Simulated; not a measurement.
# In2Se2 3 layers, AB: gap against applied field, fitted and tested on a withheld row

System: In2Se2 3 layers, AB, 6 Se and 6 In in the cell. Cell as run: a = 4.033, b = 4.033, c = 40.005 Å, angles 90.0, 90.0, 120.0°, 12 atoms. From the study “3-layer In2Se2 (AB) in a perpendicular field”.

Method: plane-wave DFT, PBE-D3(BJ), built-in PAW; response to a field along the normal, atoms held. The program's warnings: xc potential rough in thin density. Semilocal functionals give gaps that are too small, and excitons are not included. Spin-orbit coupling is left out, which matters for the bands of elements this heavy.

The smaller of the gaps on the path and on the k-mesh, counted as 0 under 0.03 eV.

Results; the value marked ? is withheld:

```csv
applied field (V/Å),gap (eV)
-0.4,0.5880
-0.3,0.6707
-0.2,0.7364
-0.1,0.7798
-0.05,0.7909
0,0.7946
0.05,0.7909
0.1,0.7798
0.2,?
0.3,0.6707
0.4,0.5880
```

Fit the rows given and predict the gap at applied field = 0.2 V/Å.

**Law.** A field shifts band edges to first order where they sit on different layers and to second order through mixing, so the gap is fitted as a parabola in the field. In symbols, E_g = c0 + c1 F + c2 F², with gap in eV.

**Fit.** Least squares on 10 rows gives c0 = 0.792244, c1 = 0.0014145 and c2 = -1.29622.

```csv
applied field (V/Å),computed,fit,computed − fit
-0.4,0.5880,0.58428,0.00372
-0.3,0.6707,0.67516,-0.00446
-0.2,0.7364,0.74011,-0.00371
-0.1,0.7798,0.77914,0.00066
-0.05,0.7909,0.78893,0.00197
0,0.7946,0.79224,0.00236
0.05,0.7909,0.78907,0.00183
0.1,0.7798,0.77942,0.00038
0.3,0.6707,0.67601,-0.00531
0.4,0.5880,0.58541,0.00259
```

The linear term is 0.00141 eV per V/Å and the quadratic one -1.3 eV per (V/Å)².

**Prediction.** At applied field = 0.2 V/Å the law predicts 0.74068 eV. The computed value is 0.7364 eV, 0.00428 below the prediction (0.6 % of it). The row lies between fitted rows, so this is an interpolation. The miss is 1.4 times the rms residual of the fit, 0.00309.

Measured cost of this study's runs, whether or not they are used above (PBE-D3(BJ), InSe, 12 atoms, k-mesh 12×12×1, cutoff 420 eV), all on 4 threads of Arm Neoverse V1, shared host:

| run | runs | wall time |
| --- | --- | --- |
| SCF, bands and DOS | 1 | 1.8 min |
| SCF and bands | 10 | 1.9 to 2 min each |

[Logs are printed without paths, hosts, clocks, repeated set-up lines and the standing remarks that a program may print on its own settings, such as how far it seeks lower states.]

[Hosts, paths, dates, database ids (printed as entryN), source tags and the programs' standing remarks are cut or masked in the printed files.]

[Maps of the electrostatic potential energy from the program leave out the sawtooth potential of an applied field or a dipole correction, so their vacuum need not be flat; planar profiles and work functions include it.]
